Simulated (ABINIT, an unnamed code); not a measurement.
ZnCdTeSe (zincblende [001] superlattice) (Pmm2), treated twice.

The structure was built from a prototype and need not be the compound's stable phase.

```xyz
4
Lattice="4.2554 0.0000 0.0000 0.0000 4.2068 0.0000 0.0000 0.0000 6.0178" Properties=species:S:1:pos:R:3 pbc="T T T"
Cd    0.0000    0.0000    0.8659
Se    2.1277    0.0000    2.3757
Zn    2.1277    2.1034    3.6596
Te    0.0000    2.1034    5.1245
```

The structure was relaxed with LDA. The structure type comes from a generator and need not be one that this composition takes. The runs that relaxed it are not among those shown. Spin-orbit coupling is left out unless a run names it.

The first (ABINIT, G0W0 on LDA, norm-conserving files, 4×4×2 mesh, 135 bands, screening to 176.9 eV, Godby-Needs plasmon pole) moved the gap on the mesh from 0.47 eV to 1.29 eV.

Question: What gap does the second give (ABINIT, G0W0 on LDA, norm-conserving files, 4×4×2 mesh, 135 bands, screening to 176.9 eV, Engel-Farid plasmon pole)?

1.23 eV, that is −0.06 eV from the first. These two treatments agree here; that need not hold for other pole counts or grids.

In the G0W0 run levels were corrected at 1 k point alone, so a gap called «on the mesh» is the least over those, and an edge elsewhere would be missed.

The 4×4×2 mesh is coarse for this cell, which bears on the long-range parts of exchange and screening.

Wall times in the study that this comes from, which may hold more runs than are used here (ABINIT, LDA, ZnCdTeSe, 4 atoms, cutoff 48 Ha), all on 4 MPI ranks of Arm Neoverse V1, shared host:

| run | k-mesh | bands | screening cutoff | frequencies | runs | wall time |
| --- | --- | --- | --- | --- | --- | --- |
| SCF | 4×4×4 | – | – | – | 1 | 5.3 min |
| states at fixed density | 4×4×2 | 294 | – | – | 1 | 21 min |
| screening | 4×4×2 | 135 | 6.5 Ha | plasmon pole | 1 | 15 min |
| G0W0 self-energy | 4×4×2 | 135 | 6.5 Ha | plasmon pole | 2 | 42 to 48 s each |

Each time is that of one step. Some steps read the files of earlier runs, which need not all be listed here.

[Paths, hosts, dates, memory and timing lines, banners, echoed tables and standing remarks are left out of the program output.]

[Logs are printed without paths, hosts, clocks, repeated set-up lines and the standing remarks that a program may print on its own settings, such as how far it seeks lower states.]

[Runs of the session that timed out or met a known fault of the program may be left out.]

[Hosts, paths, dates, database ids (printed as entryN), source tags and the programs' standing remarks are cut or masked in the printed files.]

[G0W0 gaps are taken among the corrected bands and points alone; a level outside them can change the order at an edge.]

[Where the unnamed code stands beside ABINIT at settings called matched, ABINIT's density can come from a denser mesh and the files from another edition; pairs whose starting gaps differed by over 0.03 eV were left out, so agreement reads better than it is.]
